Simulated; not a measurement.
# SiC/Hf: a contact from a semiconductor to a metal, part 3 of 5

Is SiC/Hf a contact for electrons or for holes? The semiconductor is SiC zinc blende(111), undoped, with its far face capped by hydrogen, and the metal is Hf hcp(0001), in direct contact. After relaxation the nearest pair at the metal is Hf–Si at 2.89 Å, along the normal. The common net has a side of 3.097 Å, which strains the semiconductor by +0.0 % and the metal by -3.2 %, against typed lattice constants near PBE's. The first steps treat the bulk crystals alone.

PBE DFT, plane waves, PAW files (the session's first sound run).

So far. Step 4 (Relaxation): The largest force component on a free atom ends at 0.0056 eV/Å. At one or more of this run's solves the program warned of density in the dipole ramp over its bound, where dipole, forces and levels can be off.

### Step 5. The contact's transmission, atomic planes in the barrier 6, gap between the electrodes 10.51 Å

This step: PBE DFT, plane waves, PAW files; ballistic transmission by layer matching between semi-infinite leads.

System of this step: SiC/Hf. The cell holds 33 atoms: 10 C, 10 Si, 12 Hf and 1 H. Its edges and angles: a = 3.097 Å, b = 3.097 Å, c = 69.980 Å, α = 90.0°, β = 90.0°, γ = 120.0°. Regions: left electrode, 14 atoms (7 C and 7 Si); barrier, 6 atoms (3 C and 3 Si); right electrode, 12 atoms (12 Hf). Vacuum lies along c.

The semiconductor is one lead and the metal the other. The lead's open channels mark its band edges against the Fermi level.

input.yaml reads:

```yaml
crystal:
  lattice:
    - [3.097, 0.0, 0.0]
    - [-1.5485, 2.6820806755, 0.0]
    - [0.0, 0.0, 69.9804828501]
  atoms:
    - { symbol: C, position: [0.66666667, 0.33333333, 0.1157465578] }
    - { symbol: Si, position: [0.0, 0.0, 0.1247792096] }
    - { symbol: C, position: [0.0, 0.0, 0.1518805244] }
    - { symbol: Si, position: [0.33333333, 0.66666667, 0.1609131762] }
    - { symbol: C, position: [0.33333333, 0.66666667, 0.188014491] }
    - { symbol: Si, position: [0.66666667, 0.33333333, 0.1970471428] }
    - { symbol: C, position: [0.66666667, 0.33333333, 0.2241484576] }
    - { symbol: Si, position: [0.0, 0.0, 0.2331811094] }
    - { symbol: C, position: [0.0, 0.0, 0.2602824242] }
    - { symbol: Si, position: [0.33333333, 0.66666667, 0.269315076] }
    - { symbol: C, position: [0.33333333, 0.66666667, 0.2964163908] }
    - { symbol: Si, position: [0.66666667, 0.33333333, 0.3054490426] }
    - { symbol: C, position: [0.66666667, 0.33333333, 0.3325435889] }
    - { symbol: Si, position: [0.0, 0.0, 0.3415819488] }
    - { symbol: C, position: [0.0, 0.0, 0.3686820521] }
    - { symbol: Si, position: [0.33333333, 0.66666667, 0.3777211806] }
    - { symbol: C, position: [0.33333333, 0.66666667, 0.4048235091] }
    - { symbol: Si, position: [0.66666667, 0.33333333, 0.4138643708] }
    - { symbol: C, position: [0.66666667, 0.33333333, 0.440994988] }
    - { symbol: Si, position: [0.0, 0.0, 0.4503941444] }
    - { symbol: Hf, position: [0.0, 0.0, 0.4917263411] }
    - { symbol: Hf, position: [0.33333333, 0.66666667, 0.5288032413] }
    - { symbol: Hf, position: [0.0, 0.0, 0.5656650265] }
    - { symbol: Hf, position: [0.33333333, 0.66666667, 0.602810258] }
    - { symbol: Hf, position: [0.0, 0.0, 0.6399554896] }
    - { symbol: Hf, position: [0.33333333, 0.66666667, 0.6771007212] }
    - { symbol: Hf, position: [0.0, 0.0, 0.7142459527] }
    - { symbol: Hf, position: [0.33333333, 0.66666667, 0.7513911843] }
    - { symbol: Hf, position: [0.0, 0.0, 0.7885364159] }
    - { symbol: Hf, position: [0.33333333, 0.66666667, 0.8256816474] }
    - { symbol: Hf, position: [0.0, 0.0, 0.862826879] }
    - { symbol: Hf, position: [0.33333333, 0.66666667, 0.8999721106] }
    - { symbol: H, position: [0.66666667, 0.33333333, 0.1000278894] }
kpoints:
  mp_grid: { grid: [12, 12, 1] }
scf:
  occupations: { method: fermi_dirac, width: 0.1 }
  max_iter: 150
hamiltonian:
  xc: pbe
efield:
  axis: 3
  dipole_correction: true
output:
  transmission:
    kmesh: [18, 18]
    e_range: [-2.5, 2.5]
    de: 0.05
    leads: [[5, 7], [26, 28]]
  dos: { projected: true, e_range: [-6, 5], de: 0.05 }
  write_potential: true
  write_density: true
  volumetric_format: npy
  elf: true
```

Started as:

```
$ dft run input.yaml --threads 4 --pin off --max-ram 10240MiB --backend cpu --events-out ev --progress --plain --runs-dir out
```

Numbers of over 12 decimals in the logs are rounded to 6 here.

The program printed:

```text
[...]
Crystal: 33 atoms, lattice volume = 581.286 Å³
Basis set: ecut = 420 eV, 11297 PW (Γ)
Bands: 236, of which v1, the nominal top of the filled ones, is band 197 counted from 1 (196 counted from 0)
Symmetry: 6 space group operations
[...]
k-points: 19 of 144 (time reversal used)
[...]
SCF iter   1: F=—  HF=-197542.160127 eV  |F-HF|=—  |Δ(HF+E_count)|=         —  Δρ=1.19e-2  dr2=1.62e2  ethr=1.77e-3  p=-0.078 e·Å  D=-2.43e-2 V/Å  ΔV_dip=1.70 eV  dr2_dipole=2.05e1  V_vac-E_F(+/−)=4.58/2.97 eV  ⟨swp⟩=6.8  Hψ=18400  notcnv=0  defer=103
[...]
SCF iter  21: F=-197541.554862 eV  HF=-197541.554862 eV  |F-HF|=4.94e-8  |Δ(HF+E_count)|=   1.32e-8  Δρ=1.12e-6  dr2=6.12e-8  ethr=2.54e-11  p=-0.034 e·Å  D=-1.07e-2 V/Å  ΔV_dip=0.75 eV  dr2_dipole=1.30e-9  V_vac-E_F(+/−)=4.30/3.64 eV  ⟨swp⟩=13.5  Hψ=12887  notcnv=0
[...]
SCF 1 converged in 21 iterations: F = -197541.554862 eV  dr2 = 6.12e-8
[...]
transmission: 201 of 1998 steps passed
transmission: 401 of 1998 steps passed
[...]
transmission: 1998 of 1998 steps passed
WARN: The output density's exchange-correlation potential varies sharply where the density is thin. Do not read a vacuum level from v_tot or v_xc, or from such a field of the output density. On a cell that repeats whose density bears no net charge and no dipole along the vacuum's axis use v_es (v_loc + v_h of the components); under efield.dipole_correction with no amplitude use v_es + v_field, which holds any externa [...]
SCF converged after 21 iterations
Free energy (F): -197541.554862 eV
[...]
Internal energy: -197541.097932 eV  (E = F + TS)
E sigma→0 (E₀):  -197541.326397 eV
Entropy (-TS):   -0.456930 eV (-13.846 meV/atom)
Fermi energy:    12.035626 eV
Dipole field:    D = -0.010690 V/Å  (p = -0.034341 e·Å, saw-weighted, corrected)
Work function:   Φ+ = 4.2962 eV (in doubt: plateau slope 6.3e-1 eV/Å)   Φ− = 3.6452 eV
[...]
--- Band table (eV; the first three rows and the last of 19) ---
  k-point 0: bands = [... 193 lower, 12.4397, 12.6603, 12.8377, 12.9380, 13.2846, 13.2846, 13.2909, 13.2909, ... 35 higher]
  k-point 1: bands = [... 193 lower, 12.4450, 12.6379, 12.7058, 12.7110, 13.0179, 13.0400, 13.1158, 13.1590, ... 35 higher]
  k-point 2: bands = [... 193 lower, 12.1388, 12.1868, 12.2804, 12.3804, 12.4720, 12.5373, 12.7021, 12.8273, ... 35 higher]
  k-point 18: bands = [... 193 lower, 10.7839, 11.1126, 11.9444, 11.9496, 11.9705, 11.9851, 12.0182, 12.0590, ... 35 higher]
--- Transmission ---
  basis      : 73 plane waves across, 54 finite elements along
  points     : 37, standing for a mesh of 18 x 18
  energies   : 101 from -2.500000 to 2.500000 eV about the Fermi level, 0.050000 eV apart; the leads are filled to 0.000000 eV, and channels, transmission and decay are at 0.000000 eV
  crystal 0  : C1Si1, at the sites [5, 7], period 2.5287 Å, over 24.02 Å; its Hamiltonian steps by up to 3.9 meV
    offset         : up to 0.0000 Å between an atom of the period and one for which it stands
    channels       : 0.000000e0 a spin
    conductance    : none, the energies end too early or step too widely for 300 K: set another output.transmission.e_range or a lower de, or, where they end at an eighth of basis.ecutwfc, a higher one
    slowest decay  : 0.1667 /Å at (0.0000, 0.0000)
  crystal 1  : Hf2, at the sites [26, 28], period 5.1989 Å, over 25.99 Å; its Hamiltonian steps by up to 6.9 meV
[...]
channels       : 6.296296e-1 a spin
[...]
slowest decay  : 0.0570 /Å at (0.2222, 0.0000)
  junction   : crystal 0 to crystal 1, 19.48 to 46.78 Å
    transmission   : 0.000000e0 a spin
[...]
```

The job ended after 11 min (4 threads of Arm Neoverse N1, shared host; peak memory 4.5 GiB; 41 min of CPU time).

Reading the cycles: dr2 is the Hartree energy of the density residual (eV), the measure of convergence; HF is the Harris–Foulkes estimate of the energy, which meets the free energy F at convergence.

This step gave:

* free energy: -197541.5549 eV
* Fermi energy: 12.04 eV
* level to which the leads are filled: 0 eV from the Fermi level
* transmission at the Fermi level (a spin, zone mean): 0
* channels of the lower lead: 0
* channels of the upper lead: 0.6296
* potential step in the lower lead: 3.9 meV
* potential step in the upper lead: 6.9 meV

One spin. Table of transmission, zone mean by energy, zero at the Fermi level:

energy (eV), transmission, zone mean and a bar:
```
    -2.50      0.312 ##############################
    -2.35      0.273 ##########################
    -2.15      0.150 ##############
    -2.00      0.088 ########
    -1.80      0.042 ####
    -1.65      0.020 ##
    -1.45      0.030 ###
    -1.30      0.052 #####
    -1.25      0.054 #####
    -1.10      0.026 ##
    -1.05      0.038 ####
    -0.95      0.028 ###
    -0.80      0.010 #
    -0.60      0.000 
    -0.45      0.000 
    -0.25      0.000 
    -0.10      0.000 
     0.00      0.000 
     0.10      0.000 
     0.25      0.000 
     0.45      0.000 
     0.60      0.000 
     0.80      0.000 
     0.95      0.003 
     1.10      0.011 #
     1.30      0.021 ##
     1.35      0.035 ###
     1.45      0.018 ##
     1.55      0.020 ##
     1.65      0.008 #
     1.80      0.005 
     2.00      0.007 #
     2.15      0.010 #
     2.35      0.014 #
     2.50      0.018 ##
```

One spin. Open channels, zone mean against energy, zero at the Fermi level:

```csv
energy (eV),lower lead,upper lead
-2.50,1.67,0.667
-2.35,1.69,0.639
-2.25,1.58,0.583
-2.10,1.52,0.627
-1.95,1.37,0.590
-1.80,1.32,0.552
-1.70,1.17,0.491
-1.55,0.972,0.664
-1.40,0.75,0.719
-1.30,0.657,0.941
-1.15,0.472,1.12
-1.00,0.435,1.25
-0.90,0.306,1.31
-0.75,0.157,1.34
-0.60,0.0648,1.01
-0.45,0,0.481
-0.35,0,0.5
-0.20,0,0.451
-0.05,0,0.648
0.00,0,0.630
0.05,0,0.667
0.20,0,1.06
0.35,0,1.23
0.45,0,1.23
0.60,0,1.26
0.75,0,1.22
0.90,0.00926,1.18
1.00,0.0278,1.06
1.15,0.0648,0.935
1.30,0.120,0.790
1.40,0.120,0.765
1.55,0.176,0.793
1.70,0.176,0.830
1.80,0.213,0.923
1.95,0.306,0.948
2.10,0.306,1.11
2.25,0.343,1.15
2.35,0.361,1.09
2.50,0.472,1.05
```

Projected DOS an atom over height of the atomic layer and energy from the Fermi level. Layers: H C Si C Si C Si C Si C Si C Si C Si C Si C Si C Si Hf Hf Hf Hf Hf Hf Hf Hf Hf Hf Hf Hf; projections on atoms miss part of the total, and the computed bands can run out at the top of the range; a column is the mean of 3 neighbouring layers, the last of those left over.

Ten even steps from '_' (0.00 states/eV) to '@' (1.59 states/eV), each cell a mean:
```
............::--------
....::::::....========
..__..__..__..==----++
________..__..======++
______________========
______________++++++**
______________******++
______________######**
______________%%@@@@@@
____________..@@%%%%%%
____________..**----**
____________..**%%%%%%
..::..::....::%%######
..--::--::--..======--
::--::--::--::++++++++
::==----::==::++====++
::==----::--::--====--
..--::--::--::--------
::::::::::::::..::::..
::::::::..::::........
::::::::::::..________
......::......________
```
Columns: height of the atomic layer (Å) from 7.94 to 60.4 (not evenly spaced); rows upwards: energy from the Fermi level (eV) from -6 to 5.

ELF in the ca plane at fractional y = 0.000, with atoms of Si and C and Hf within 0.2 Å of it. It is the smooth field of the valence electrons, not physical close to the nuclei.

Ten even steps from '0' (0.00) to '9' (0.91), each cell a mean:
```
00000000000000000001332249963674000011001332
00000000000000000012577446778974112443113577
00000000000000001333688732357863246887324688
00000000000000024554577620124433468998435677
00000000000000013444578621136653357998434678
00000000000000000113688644578973124675223688
00000000000000000002464248876874001222102454
00000000000000000001222359940474000000001212
```
Columns run along c (16.0 Å, from fractional 0.01 to 0.23 of the cell), rows up along a (3.1 Å). Atoms in or near the plane, at fractional coordinates: Si at (0.12, 0.00), C at (0.15, 0.00), Si at (0.23, 0.00).

Valence density in the ca plane at fractional y = 0.000, with atoms of Si and C and Hf within 0.2 Å of it. It is the smooth field of the valence electrons, not physical close to the nuclei.

Ten steps, logarithmic in the rise over the least value, from '0' (0 e/Å³) to '9' (30 e/Å³), each cell a mean:
```
23343100000000001100111147986210011001379963
12232100001000001111110024653100111000146541
01111100112110011111000001211000122100012210
00011101122211011110000000000001233100000000
00111100122211011111000000110001122100001100
11222100011100001111100012431000111100123321
22333100000000001111111136874100011001257752
23443100000000001000111158996210011001379973
```
Columns run along c (16.0 Å, from fractional 0.36 to 0.59 of the cell), rows up along a (3.1 Å). Atoms in or near the plane, at fractional coordinates: C at (0.37, 0.00), Si at (0.45, 0.00), Hf at (0.49, 0.00), Hf at (0.57, 0.00).

Electrostatic potential energy in the ca plane at fractional y = 0.000, with atoms of Si and C and Hf within 0.2 Å of it. With pseudopotentials it is smooth inside the atoms' cores, unlike the true potential.

Values in eV, 5 rows by 16 columns, each cell a mean:
```
 16  16  16  16  16  16  16  12 -23 -10 -16   4  15  14  13   1
 16  16  16  16  16  16  16  14   7  10  11   7  13   9  10  11
 16  16  16  16  16  16  16  14  12  13  11   4  12   5   8  12
 16  16  16  16  16  16  16  14  -1   5   7   9  14  11  11   9
 16  16  16  16  16  16  16  11 -28 -15 -25   0  15  14  13  -3
```
Columns run along c (16.0 Å, from fractional 0.00 to 0.23 of the cell; values clipped at the 3rd and 97th percentile), rows up along a (3.1 Å). Atoms in or near the plane, at fractional coordinates: Si at (0.12, 0.00), C at (0.15, 0.00).

The semiconductor's channels close between -0.60 and +0.85 eV. In the worse lead the potential repeats within 6.9 meV, which the program lets pass. At one or more of this run's solves the program warned of density in the dipole ramp over its bound, where dipole, forces and levels can be off.

[end of part 3 of 5]

[Logs are printed without paths, hosts, clocks, repeated set-up lines and the standing remarks that a program may print on its own settings, such as how far it seeks lower states.]

[Hosts, paths, dates, database ids (printed as entryN), source tags and the programs' standing remarks are cut or masked in the printed files.]
